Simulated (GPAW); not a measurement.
# Work function of 1T-CaCl2 monolayer at several levels, part 2 of 2

Wanted: work functions and dipole of 1T-CaCl2 monolayer, with the cost of each level. Where a layer proves gapped, the work function hangs on where the smearing puts the Fermi level, and the band edges take its place.

GPAW 26.7.0; GPAW, PAW setups; layer in a repeated cell with vacuum, relaxation of atoms and in-plane cell (the session's first sound run).

So far, upper work function (eV): step 3 (plane waves, PBE) 5.41; step 5 (revPBE) 5.32; step 6 (GPAW, PAW setups) 5.49; step 7 (RPBE) 5.31; step 8 (LDA) 5.64.

### 9. Real-space grid: mode = "fd"

Level of this step: GPAW, PAW setups; slab in vacuum (GPAW).

A real-space grid is a second complete basis, so it checks the plane-wave result.

run.py reads:

```python
import json
import numpy as np
from ase import Atoms
from gpaw import GPAW

slab = Atoms(
    ['Cl', 'Ca', 'Cl'],
    positions=[
        [2.06978, 1.19499, 9.00000],
        [-0.00000, -0.00000, 10.39942],
        [0.00000, 2.38997, 11.79884]],
    cell=[[4.13955, 0.0, 0.0], [-2.06978, 3.58496, 0.0], [0.0, 0.0, 20.7988]],
    pbc=[True, True, False])

slab.calc = GPAW(mode='fd', h=0.18, xc='PBE', kpts={'size': (9, 9, 1), 'gamma': True},
                 occupations={'name': 'fermi-dirac', 'width': 0.05}, nbands='160%',
                 convergence={'density': 1e-05}, maxiter=200,
                 poissonsolver={'dipolelayer': 'xy'},
                 symmetry={'tolerance': 1e-3}, txt='slab.txt')
result = {}
energy = slab.get_potential_energy()
fermi = slab.calc.get_fermi_level()
v = slab.calc.get_electrostatic_potential().mean((0, 1)) - fermi
n = slab.calc.get_pseudo_density().mean((0, 1))
L = slab.cell[2, 2]
z = np.arange(len(v)) * L / len(v)
low, high = slab.positions[:, 2].min(), slab.positions[:, 2].max()
below, above = np.interp([low - 6.8, high + 6.8], z, v)
slopes = [np.interp(x, z, np.gradient(v, z)) for x in (low - 6.8, high + 6.8)]
eps = np.array([[slab.calc.get_eigenvalues(k, s) for k in range(len(slab.calc.get_ibz_k_points()))]
                for s in range(slab.calc.get_number_of_spins())]) - fermi
top, bottom = eps[eps < 0].max(), eps[eps > 0].min()
dipole = slab.get_dipole_moment()[2]
print(f'energy {energy:.4f} eV, Fermi level {fermi:.4f} eV, dipole {dipole:.5f} e A')
print(f'potential 6.8 A off the faces, from the Fermi level: lower {below:.4f} eV, upper {above:.4f} eV')
print(f'slope of the potential there: lower {slopes[0]:.5f}, upper {slopes[1]:.5f} eV/A')
print(f'nearest levels on the mesh: {top:.4f} and {bottom:.4f} eV')
print('magnetic moment', round(slab.get_magnetic_moment(), 3))
result.update(energy=energy, fermi=fermi, dipole=dipole, below=below, above=above, slopes=slopes, edges=[top, bottom],
              z=z.tolist(), v=v.tolist(), n=n.tolist(), positions=slab.positions.tolist(),
              forces=slab.get_forces(apply_constraint=False).tolist(), moments=slab.get_magnetic_moments().tolist())
json.dump(result, open('result.json', 'w'))
```

The run is started by

```console
OMP_NUM_THREADS=1 OPENBLAS_NUM_THREADS=1 python run.py
```

The program printed:

```text
energy -12.7884 eV, Fermi level -5.4711 eV, dipole 0.00043 e A
potential 6.8 A off the faces, from the Fermi level: lower 5.4737 eV, upper 5.4685 eV
slope of the potential there: lower -0.00000, upper 0.00000 eV/A
nearest levels on the mesh: -2.6851 and 3.1169 eV
magnetic moment 0.0
```

Elapsed: 84 s, on 1 thread of Intel Xeon at 2.60GHz (Ice Lake), shared host; peak memory 0.47 GiB.

Numbers from this step:

| Item | Value |
| --- | --- |
| dipole along the normal | 4.31e-4 e·Å |
| levels nearest the Fermi level on the mesh | -2.685, 3.117 eV from the Fermi level |
| upper work function | 5.468 eV |
| lower work function | 5.474 eV |
| upper ionisation energy | 8.154 eV |

The electrostatic potential energy of an electron (without an applied field's), less the Fermi level, planar mean by z:

z (Å), electrostatic potential energy of an electron (without an applied field's), less the Fermi level, planar mean (eV) and a bar from the least value:
```
      0.0        5.5 ##############################
      0.5        5.5 ##############################
      1.0        5.5 ##############################
      1.5        5.5 ##############################
      2.0        5.5 ##############################
      2.5        5.5 ##############################
      3.0        5.5 ##############################
      3.5        5.5 ##############################
      4.0        5.5 ##############################
      4.5        5.5 ##############################
      5.0        5.5 ##############################
      5.5        5.5 ##############################
      6.0        5.5 ##############################
      6.5        5.5 ##############################
      7.0        5.4 ##############################
      7.5        5.3 ##############################
      8.0        4.3 ############################
      8.5       -0.4 ###################
      9.0       -9.9 
      9.5       -3.8 ############
     10.0       -5.5 #########
     10.5       -9.0 ##
     11.0       -3.5 #############
     11.5       -6.6 ######
     12.0       -7.1 ######
     12.5        2.4 ########################
     13.0        4.9 #############################
     13.5        5.4 ##############################
     14.0        5.4 ##############################
     14.5        5.5 ##############################
     15.0        5.5 ##############################
     15.5        5.5 ##############################
     16.0        5.5 ##############################
     16.5        5.5 ##############################
     17.0        5.5 ##############################
     17.5        5.5 ##############################
     18.0        5.5 ##############################
     18.5        5.5 ##############################
     19.0        5.5 ##############################
     19.5        5.5 ##############################
     20.0        5.5 ##############################
     20.5        5.5 ##############################
```

The highest filled level lies 2.69 eV under the Fermi level, so the ionisation energy from the upper face is 5.468 + 2.69 = 8.154 eV, against 8.156 eV in the base run.

### 10. Atomic orbitals: mode = "lcao"

Atom-centred orbitals end a few angstrom from the surface, which tests how much the density's tail matters.

run.py, as its differences from that of step 9:

```diff
@@ -14,4 +14,4 @@
 
-slab.calc = GPAW(mode='fd', h=0.18, xc='PBE', kpts={'size': (9, 9, 1), 'gamma': True},
-                 occupations={'name': 'fermi-dirac', 'width': 0.05}, nbands='160%',
+slab.calc = GPAW(mode='lcao', basis='dzp', h=0.18, xc='PBE', kpts={'size': (9, 9, 1), 'gamma': True},
+                 occupations={'name': 'fermi-dirac', 'width': 0.05}, nbands='120%',
                  convergence={'density': 1e-05}, maxiter=200,
```

The program printed:

```text
energy -12.1861 eV, Fermi level -5.4771 eV, dipole 0.00043 e A
potential 6.8 A off the faces, from the Fermi level: lower 5.4798 eV, upper 5.4745 eV
slope of the potential there: lower -0.00000, upper -0.00000 eV/A
nearest levels on the mesh: -2.7382 and 3.0577 eV
magnetic moment 0.0
```

Elapsed: 53 s, on 1 thread; peak memory 0.28 GiB.

Numbers from this step:

```yaml
levels_nearest_the_fermi_level_on_the_mesh: -2.738, 3.058 eV from the Fermi level
upper_work_function: 5.474 eV
lower_work_function: 5.480 eV
upper_ionisation_energy: 8.213 eV
```

The highest filled level lies 2.74 eV under the Fermi level, so the ionisation energy from the upper face is 5.474 + 2.74 = 8.213 eV, against 8.156 eV in the base run.

### 11. All levels side by side

Times are for 1 thread of Intel Xeon at 2.60GHz (Ice Lake), shared host. Results by setting:

```csv
no.,run,upper ionisation energy (eV),time,memory (GiB)
1,pw,8.156,16 s,0.21
2,vdW DF2,8.541,28 s,0.41
3,revPBE,8.080,16 s,0.21
4,optPBE vdW,8.362,26 s,0.41
5,RPBE,8.093,16 s,0.21
6,LDA,8.330,14 s,0.21
7,fd,8.154,84 s,0.47
8,lcao,8.213,53 s,0.28
```

### 12. Side by side

Results and costs are gathered.

This step: comparison of work functions, dipole and cost (GPAW 26.7.0).

Ladder, by row:

```csv
step,code,"work function, upper (eV)","work function, lower (eV)",dipole (e Å),wall time (s),peak memory (GiB),threads
pw,GPAW,5.413,5.418,4.58e-4,15.54,0.21,1
vdW-DF2,GPAW,5.611,5.616,4.58e-4,27.56,0.41,1
revPBE,GPAW,5.318,5.323,4.58e-4,16.2,0.21,1
optPBE-vdW,GPAW,5.487,5.492,4.57e-4,26.38,0.41,1
RPBE,GPAW,5.312,5.317,4.57e-4,16.21,0.21,1
LDA,GPAW,5.643,5.648,4.58e-4,13.58,0.21,1
fd,GPAW,5.468,5.474,4.31e-4,83.58,0.47,1
lcao,GPAW,5.474,5.48,4.31e-4,53.16,0.28,1
```

### 13. Results

| Item | Value |
| --- | --- |
| work function, upper and lower face (Fermi level placed in the gap by the smearing) | 5.413 and 5.418 eV |
| ionisation energy from the upper face (highest filled level on the mesh) | 8.16 eV |
| electron affinity from the upper face (lowest empty Kohn-Sham level on the mesh) | 2.35 eV |
| dipole along the normal | 4.6e-4 e Å |

What this shows: With plane waves and PBE the ionisation energy from the upper face is 8.16 eV and the Kohn-Sham electron affinity 2.35 eV. The levels nearest the Fermi level on the mesh lie 5.81 eV apart, so the slab is gapped there: the smearing puts the Fermi level inside the gap, and from either face the ionisation energy is the work function plus 2.7 eV. Both are Kohn-Sham levels on the mesh, and semilocal gaps are too small, so the affinity tends to come out too large and the ionisation energy too small. Work functions of a gapped slab move with the place of the Fermi level in the gap; over the runs without a planted fault the highest filled level on the mesh lies 8.08 (revPBE) to 8.54 eV (vdW-DF2) under the upper vacuum level. The starting lattice was a guess from atomic radii; the relaxation moved it by 10 %. The small printed dipole stands for a step of -5.6 meV from the lower to the upper face, and the probes find -5.3 meV; values this small are near the numerical noise of both. The layer's cell and atoms come from the relaxation; spin-orbit coupling and temperature are left out.

[Logs are printed without paths, hosts, clocks, repeated set-up lines and the standing remarks that a program may print on its own settings, such as how far it seeks lower states.]

[Hosts, paths, dates, database ids (printed as entryN), source tags and the programs' standing remarks are cut or masked in the printed files.]
